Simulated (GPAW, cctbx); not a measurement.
# By hand: from a DFT structure factor to an extinction distance in NbB2

NbB2, P6/mmm (no. 191), a = 3.0998 Å, b = 3.0998 Å, c = 3.3388 Å, α = 90.00°, β = 90.00°, γ = 120.00°.

```
atom  mult.    x    y    z
 Nb1      1    0    0    0
  B1      2  1/3  2/3  1/2
```

The structure was built from the AlB2 structure type, with a starting volume within about 10 % of a database entry's, and then relaxed; it need not be the stable form.

A DFT run (GPAW, PBE, 550 eV, 9×9×7 k-points (along the axes of the calculation cell), Fermi–Dirac width 0.1 eV) gives the static X-ray structure factor of 001 as 27.724 e for the conventional cell; superposed free atoms give 28.253 e. **Problem.** Find the Fourier component V of the crystal potential and the two-beam extinction distance at 120 kV in both cases, then the holographic phase shift per nanometre.

### 1. Geometry

The cell volume is Ω = 27.78 Å³ and d(001) = 3.3388 Å, so g = 1/d = 0.2995 Å⁻¹.

### 2. The nuclei

Electrons feel nuclei as well as electrons, so the nuclear charges are summed with the same phases.

Phase sums Σ exp(2πi h·x), turned so that the total is real and positive: Nb +1.000, B -2.000. Then F_Z = 41 × (+1.000) + 5 × (-2.000) = 31.00 e. The electron term has the same sign for this reflection.

### 3. Mott–Bethe

Poisson's equation, term by term, gives V = (e/4πε₀)(F_Z − F)/(πΩg²), with e/4πε₀ = 14.3996 V Å.

The prefactor is 14.3996 × 3.3388²/(π × 27.78) = 1.83909 V per electron. Free atoms: (31.00 − 28.253) × 1.83909 = 5.052 V. Crystal: (31.00 − 27.724) × 1.83909 = 6.025 V. F changes by -1.87 % and V by +19.3 %: the same 0.53 e is measured against F_Z − F = 2.7 e in place of F = 28.3 e.

### 4. Extinction distance

In the two-beam case ξ = 1/(λU) with U = 2γm₀eV/h², that is ξ = 150.41 V Å²/(γλV).

At 120 kV, λ = 0.03349 Å and γ = 1.2348. Free atoms: ξ = 720 Å. Crystal: ξ = 604 Å. The thickness fringes go as sin²(πt/ξ), so the two patterns slip by a quarter of a period when t|1/ξ₁ − 1/ξ₀| = 1/4, at t ≈ 93 nm. Thermal motion, absorption and many-beam coupling, left out here, change a real pattern.

### 5. Phase shift

A slab run (normal [210], unrelaxed) gives a mean inner potential of 25.29 V; free atoms give 28.25 V. The phase shift is φ = C_E V₀ t, with C_E = (2π/λE)(E + m₀c²)/(E + 2m₀c²).

C_E = 8.638 × 10⁻³ rad/(V nm). The shift is 0.2184 rad/nm in the crystal and 0.2441 rad/nm for free atoms. A sample 50 nm thick gives φ = 10.92 rad; read with the free-atom value it would seem 44.8 nm thick.

### 6. Answer

V(001) is 6.02 V against 5.05 V, and ξ is 604 against 720 Å. The phase shift is 0.218 rad/nm, and free atoms would misjudge a thickness by -10 %. Limits: static atoms, two beams.

Wall times in the study that this comes from, which may hold more runs than are used here (NbB2), on shared hosts:

| program | run | level | atoms | k-mesh | cutoff | hardware | wall time |
| --- | --- | --- | --- | --- | --- | --- | --- |
| GPAW | relaxation | PBE | 3 | 7×7×6 | 670 eV | 4 MPI ranks of Arm Neoverse N1 | 25 s |
| GPAW | SCF and density | PBE | 3 | 9×9×7 | 550 eV | 4 MPI ranks of Arm Neoverse N1 | 12 s |
| cctbx | structure factors | – | – | – | – | 1 thread of Arm Neoverse N1 | 0.4 s |
| GPAW | slab of the crystal | PBE | – | 6×5×1 | 550 eV | 4 MPI ranks of Arm Neoverse N1 | 81 s |

Each time is that of one step. Some steps read the files of earlier runs, which need not all be listed here.

[Outputs are excerpts: Python notices, other lines and further rows are left out; steps that failed or that the build refused (PBEsol, TPSS) are not shown.]

[Logs are printed without paths, hosts, clocks, repeated set-up lines and the standing remarks that a program may print on its own settings, such as how far it seeks lower states.]
